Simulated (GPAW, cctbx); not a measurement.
## CaS under hydrostatic strain (PBE): the 111 structure factor

Question: how do the X-ray and electron structure factors of 111 follow the lattice constant, and does the bonding part keep its size?

CaS (Fm-3m, 8 atoms in the cube) is run at 7 fixed lattice constants; settings at the smallest: PBE, 600 eV, 7×7×7 k-points, Fermi–Dirac width 0.02 eV. All densities: GPAW, PBE, all-electron density rebuilt from PAW, static atoms, no spin–orbit coupling; “free” means superposed spherical PBE atoms. F and V are absolute values.

```
 a (Å)   d (Å)  F free (e)  F crystal (e)  ΔF (e)  V free (V)  V crystal (V)  Δρ at the bond midpoint (e/Å³)
5.4912  3.1703       12.62          12.08   -0.54       0.939          1.090                           +0.03
5.5770  3.2199       12.61          12.04   -0.58       0.928          1.086                           +0.03
5.6514  3.2628       12.61          12.00   -0.61       0.918          1.082                           +0.03
5.7944  3.3454       12.59          11.92   -0.67       0.899          1.077                           +0.03
5.8687  3.3883       12.58          11.87   -0.71       0.890          1.075                           +0.03
5.9488  3.4345       12.57          11.82   -0.75       0.880          1.073                           +0.02
```

**Problem.** Fit |V(111)| of the crystal against a and predict it at a = 5.7200 Å.

Take x = a − 5.7. Least squares by hand for |V| = A + B·x, n = 6: Σx = 0.13150, Σy = 6.4830, Σx² = 0.160361, Σxy = 0.1362. B = (nΣxy − ΣxΣy)/(nΣx² − (Σx)²) = -0.0372, A = (Σy − BΣx)/n = 1.0813. Residuals: +0.001, 0.000, -0.001, -0.001, 0.000, +0.001 V.

At x = 0.0200 the line gives 1.081 V.

A parabola through the same points has an x² coefficient of +0.0385 (r.m.s. residual 0.000, against 0.001 for the line) and gives 1.080 V.

The withheld run gives 1.080 V: the line misses by +0.001 and the parabola by 0.000 V, on a range of 0.017 V across the series. Its full row: a (Å) 5.7200, d (Å) 3.3024, F free (e) 12.60, F crystal (e) 11.96, ΔF (e) -0.64, V free (V) 0.909, V crystal (V) 1.080, Δρ at the bond midpoint (e/Å³) +0.03.

|V| falls by 0.002 V, or 0.2 %, for each per cent of expansion. The bonding part ΔF goes from -0.54 e at the smallest cell to -0.75 e at the largest, so it grows as the cell expands. In V it is worth +16.1 to +21.9 %.

Wall times in the study that this comes from, which may hold more runs than are used here (CaS), on shared hosts:

| program | run | level | atoms | k-mesh | cutoff | hardware | runs | wall time |
| --- | --- | --- | --- | --- | --- | --- | --- | --- |
| GPAW | SCF and density | PBE | 2 | 7×7×7 | 600 eV | 4 MPI ranks of Arm Neoverse N1 | 7 | 8.5 to 12 s each |
| cctbx | structure factors | – | – | – | – | 1 thread of Arm Neoverse N1 | 7 | 0.43 to 0.58 s each |

Each time is that of one step. Some steps read the files of earlier runs, which need not all be listed here.

[Logs are printed without paths, hosts, clocks, repeated set-up lines and the standing remarks that a program may print on its own settings, such as how far it seeks lower states.]
